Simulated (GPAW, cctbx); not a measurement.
# Bonding in GaAs with P on a As site as X-rays see it

Question: by how much does bonding change the X-ray structure factors of GaAs with P on a As site, and what does a routine refinement make of it?

The cell is our own: GaAs with P on a As site, neutral, in a cell of 16 atoms, repeated periodically, so this is a dense ordered array of defects; cell and atoms are relaxed. All numbers below are calculated.

## 1. Relax the structure

The density hangs on the geometry, so cell and atoms are relaxed first, with the symmetry held. The cutoff is set higher than for the density because stress converges slowly with plane waves.

Settings: GPAW 26.7.0, PBE, 570 eV, 2×2×2 k-points, Fermi–Dirac width 0.1 eV, BFGS to 0.04 eV/Å.

```console
$ OMP_NUM_THREADS=1 mpirun -n 8 gpaw python run.py > gpaw.log
```

```text
BFGS:    0      -65.516057        0.527246
BFGS:    1      -65.530709        0.442333
BFGS:    2      -65.564409        0.035117
cell  8.1330 8.1330 8.1330  60.00 60.00 60.00
volume 380.393 A^3, largest force 0.033 eV/A, largest stress 0.12 GPa
```

After 2 steps the volume has changed by 0.0 % and the energy by -0.048 eV; the largest stress left is 0.12 GPa. It took 20 s on 8 cores of Arm Neoverse V2 (shared host), peak memory 1.8 GiB.

Shortest distances after relaxation: Ga–P 2.443 Å, As–Ga 2.489 Å, Ga–Ga 3.990 Å, As–As 4.065 Å.

Relaxed structure: F-43m (no. 216), a = 11.5018 Å, b = 11.5018 Å, c = 11.5018 Å, α = 90.00°, β = 90.00°, γ = 90.00°.

```
atom  mult.       x       y       z
 As1     24     1/4     3/4  0.9999
 As2      4     1/2       0       0
 Ga1     16  0.3774  0.1226  0.6227
 Ga2     16     3/8     7/8     7/8
  P1      4       0       0       0
```

## 2. Density and charge transfer

X-rays see the whole electron density, so the PAW density is rebuilt with its core regions. Subtracting spherical free atoms from the same code cancels the cores and leaves the deformation density Δρ, the part due to bonding.

Settings: PBE, 450 eV, 3×3×3 k-points, Fermi–Dirac width 0.1 eV; supercell of 16 atoms.

```console
$ OMP_NUM_THREADS=1 mpirun -n 8 gpaw python run.py > gpaw.log
```

```text
|iter:   1|       0s |  -67.435693 | -0.60 |       |
|iter:   2|       0s |  -67.306108 | -2.45 | -0.88 |
|iter:   3|       1s |  -66.814209 | -2.22 | -0.92 |
...
|iter:   8|       3s |  -66.695543c| -6.17 | -3.32 |
|iter:   9|       4s |  -66.695543c| -7.32 | -3.76 |
|iter:  10|       4s |  -66.695544c| -8.18c| -4.21c|
```

```text
grid (80, 80, 80)  electrons 494.000  moved by bonding 3.699 e
deformation density beyond 0.5 A of the nuclei: max 0.143, min -0.076 e/A^3
```

Deformation density in a plane through the shortest contact of the P atom at the origin, in 0.01 e/Å³ (clipped at ±99); x from -1.6 to 4.0 Å, y from 2.4 down to -2.4 Å:

```text
 -1   .   .   .  -5  -4  -2  -2  -1  -1  -1  -1  -1  -1  -1  -1
 -1  -4   .  -2  -5  -3  -2  -1  -1  -1  -1  -1  -1  -1  -1  -1
 -1  -5  -5  -2   2   1   0  -1  -1  -2  -2  -1  -1  -1  -1  -1
 -1   0   5  11  11   5   1   0  -1  -2  -3  -2  -1   0  -1  -1
 -1   2   7  12  10   3   2   3   1  -3  -5  -5  -3  -1  -1  -1
 -1  -1   0   1   .  -3   4  10   5  -4  -2   .  -5  -4  -2  -1
 -1  -2  -5  -6   .   .   8  14   8  -5   .   .  -2  -5  -3  -2
 -1  -1  -1  -3   .  -6   3   9   5  -4  -3   .  -5  -3  -2  -1
 -1   0   1   1  -3  -5  -1   3   1  -2  -3  -1   3   4   2   0
 -1   0   1   1   0  -2  -1   0  -1  -1   2   8  12   9   4   1
 -1  -1  -1   0  -1  -1  -1  -1  -1   0   2   7   8   4   0   2
 -1  -1  -1  -1  -1  -1  -1  -1  -1  -1  -1  -1  -3   .  -3   4
 -1  -1  -1  -1  -1  -1  -1  -1  -1  -1  -2  -4   .   .   .   4
```

Atoms in or within 0.15 Å of the plane: As (3.3, -2.4), Ga (2.4, 0.0), Ga (-0.8, 2.3), P (0.0, 0.0) Å. Dots mark points within about 0.45 Å of a nucleus; large values next to them are atomic features.

Along the shortest contact from the P atom at the map's origin, P–Ga at 2.44 Å, Δρ is +0.12 e/Å³ at the midpoint and highest, +0.14, 1.04 Å from P (points within 0.5 Å of a nucleus left out): a bond charge, the mark of covalency, pulled towards P. At the midpoints of other shortest contacts it is +0.12 (As–Ga, 2.49 Å) e/Å³. Point values carry grid noise of about 0.01 e/Å³. The run needed 10 iterations, 12 s.

Voronoi charges that stand out: P16 -0.180, Ga8 +0.172, Ga9 +0.172, Ga10 +0.172, Ga12 +0.172, Ga11 +0.157 e; medians by element: As -0.163, Ga +0.164, P -0.180 e.

## 3. From the density to structure factors

The Fourier components of Δρ, added to those of the free atoms, give the static X-ray structure factors; the Mott–Bethe relation turns them into the Fourier components V of the potential that fast electrons feel.

```text
static structure factors of the conventional cell: F in electrons, V (Mott-Bethe) in volts
   h  k  l      d  |F| table  |F| free   |F| DFT   change   |V| free  |V| DFT  change %
   1  1  1  6.6406    63.380    63.332    63.393    0.062     0.171    0.162     -5.2
   0  2  0  5.7509    56.376    56.321    56.358    0.037     0.122    0.118     -3.0
   0  2  2  4.0665    67.830    67.796    67.705   -0.091     0.188    0.192      2.4
   1  3  1  3.4679    64.417    64.406    64.279   -0.127     0.167    0.171      2.8
   2  2  2  3.3203  1197.494  1198.447  1203.239    4.792     6.593    6.430     -2.5
   0  4  0  2.8754    19.535    18.998    15.893   -3.105     0.295    0.218    -26.2
   1  3  3  2.6387    75.955    75.936    75.787   -0.149     0.220    0.223      1.4
   0  4  2  2.5719    75.648    75.620    75.464   -0.156     0.215    0.219      1.4
   2  4  2  2.3478    67.079    67.011    66.848   -0.163     0.186    0.189      1.5
   3  3  3  2.2135    47.467    47.410    47.321   -0.089     0.106    0.108      1.9
   1  5  1  2.2135    77.215    77.086    76.971   -0.115     0.220    0.221      0.8
   0  4  4  2.0333  1469.840  1466.647  1463.408   -3.239     6.322    6.362      0.6
   1  5  3  1.9442    55.213    55.063    55.040   -0.023     0.125    0.125      0.2
   2  4  4  1.9170    48.869    48.738    48.772    0.034     0.098    0.098     -0.4
```

The largest X-ray change is +4.79 e on 222, 0.4 % of |F|. For electrons V goes as (Z − F)/g², so a change of F counts against Z − F, which is small at low angle and wherever the atoms' terms cancel: |V| of 040 moves by -26.2 % (0.29 to 0.22 V) against -16.3 % in |F|. The last three rows still change by up to 3.24 e; the table stops while the angles are still low. The tabulated Hartree–Fock atoms differ from the free DFT atoms by up to 3.19 e, so the choice of reference atom matters too.

The weak rows with an odd index exist only through the defect array; among them the largest relative change is on 131, which goes from 64.41 to 64.28 e (-0.2 %).

## 4. What a spherical-atom refinement makes of it

Routine crystallography fits spherical atoms. To see the bias, intensities are simulated from tabulated atoms plus the DFT change ΔF, so that bonding alone can misfit (17476 reflections of the full sphere, merged to the counts below, to 0.45 Å, 1 % proportional noise plus counting noise, assumed isotropic U as listed, Δρ smeared by the mean U) and refined with cctbx over different ranges.

| range | data | R1 | GooF | U As1 (true 0.009) | U As2 (true 0.009) | U Ga1 (true 0.0092) | U Ga2 (true 0.0092) | largest shift (Å) | Δρ max, min (e/Å³) |
| --- | --- | --- | --- | --- | --- | --- | --- | --- | --- |
| all data | 922 | 0.0100 | 1.00 | 0.0090 | 0.0090 | 0.0092 | 0.0092 | 0.0002 | 0.38, -0.32 |
| low resolution, d > 0.84 | 173 | 0.0065 | 1.10 | 0.0089 | 0.0089 | 0.0090 | 0.0091 | 0.0005 | 0.12, -0.13 |
| high order, d < 0.75 | 693 | 0.0135 | 0.99 | 0.0090 | 0.0090 | 0.0093 | 0.0092 | 0.0003 | 0.30, -0.23 |
| occupancies free, d > 0.7 | 277 | 0.0062 | 1.00 | 0.0090 | 0.0090 | 0.0091 | 0.0091 | 0.0002 | 0.14, -0.21 |

With all data GooF is 1.00, so at this noise the bonding hardly shows; the top residual peak lies 1.90 Å from P and 2.05 Å from Ga. No U is off by more than 3 s.u. at low resolution. With As1 held at 1 and the scale free, the other occupancies refine to As2 0.999(0.002), Ga1 0.998(0.002), Ga2 0.997(0.002) and P1 1.008(0.004), within three s.u. of full.

## 5. Answer

Bonding moves 3.70 e in the primitive cell of GaAs with P on a As site and changes the structure factors of the conventional cell in the table above by at most 4.79 e (222, 0.4 %). The shortest bond, P–Ga, has Δρ = +0.12 e/Å³ at its midpoint, a covalent bond charge. With all data GooF is 1.00, so at this noise the bonding hardly shows. Limits: static density, frozen cores, no spin–orbit coupling; a small neutral cell, so defects interact.

[Outputs are excerpts: Python notices, other lines and further rows are left out; steps that failed or that the build refused (PBEsol, TPSS) are not shown.]

[Logs are printed without paths, hosts, clocks, repeated set-up lines and the standing remarks that a program may print on its own settings, such as how far it seeks lower states.]
